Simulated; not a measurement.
Some values are withheld and marked by numbers in brackets.

```cif
data_srli2mgp2
_symmetry_space_group_name_H-M 'P-3m1'
_symmetry_Int_Tables_number 164
_cell_length_a 4.2477
_cell_length_b 4.2477
_cell_length_c 7.1555
_cell_angle_alpha 90.000
_cell_angle_beta 90.000
_cell_angle_gamma 120.000
_cell_volume 111.81
loop_
_atom_site_label
_atom_site_type_symbol
_atom_site_symmetry_multiplicity
_atom_site_Wyckoff_symbol
_atom_site_fract_x
_atom_site_fract_y
_atom_site_fract_z
_atom_site_occupancy
Li1 Li 2 d 0.33333 0.66667 0.15545 1
Mg1 Mg 1 a 0.00000 0.00000 0.00000 1
Sr1 Sr 1 b 0.00000 0.00000 0.50000 1
P1 P 2 d 0.33333 0.66667 0.78270 1
_calc_subject 'SrLi2MgP2 (built on the sites of a database entry of SrLiP): from the cell to its phonons'
_calc_method 'DFT PBE, scalar-relativistic, plane waves, norm-conserving pseudopotentials'
_calc_program 'unnamed code'
_calc_settings_of_one_run 'cutoff 1142.88 eV, 6×6×4 k-mesh, 2×2×1 q-mesh, fixed occupations'
_calc_cost '2 runs, 2.5 min in all on 8 threads of Intel Xeon Platinum 8488C (Sapphire Rapids), shared host (the runs of this entry)'
_calc_notes 'The structure was built from a prototype and need not be the compound’s stable phase. The program’s warnings: phonon interpolation lacks quadrupole term. The q mesh is too sparse to interpolate, so only the solved wavevectors are given. The program warns that the interpolation holds no quadrupole term, so branches close to Γ can be off in this crystal. The starting cell was built on a prototype and not taken from a measurement, so the phase need not exist. With the field response the log warns that the k mesh is coarse for the force constants too, so the frequencies may not be converged. These are harmonic frequencies at zero temperature: anharmonic shifts, linewidths and thermal expansion are left out.'
_calc_space_group_within_0p01_a 'P-3m1'
_calc_volume_per_atom '18.6 Å³'
_calc_gap_on_the_k_mesh '0.804 eV'
_calc_highest_optical_mode_at_the_zone_centre_no_lo_to_term '[1]'
_calc_top_of_the_zone_centre_spectrum_with_the_field '467 cm⁻¹'
_calc_lowest_optical_zone_centre_mode '110 cm⁻¹'
_calc_mean_high_frequency_dielectric_constant '9.04'
_calc_mean_static_dielectric_constant '22.0'
_calc_largest_born_charge_third_of_the_trace '-3.19 e'
_calc_lowest_mode_on_the_q_mesh_acoustic_modes_at_gamma_apart '93.0 cm⁻¹'
_calc_imaginary_modes_on_the_2x2x1_q_mesh 'none'
```

Fill in the bracketed values.

[1] highest optical mode at the zone centre (no LO-TO term) (SrLi2MgP2 (built on the sites of a database entry of SrLiP)): 453 cm⁻¹. Without the field, the optical modes at Γ span 110 to 453 cm⁻¹.

[Logs are printed without paths, hosts, clocks, repeated set-up lines and the standing remarks that a program may print on its own settings, such as how far it seeks lower states.]

[Hosts, paths, dates, database ids (printed as entryN), source tags and the programs' standing remarks are cut or masked in the printed files.]
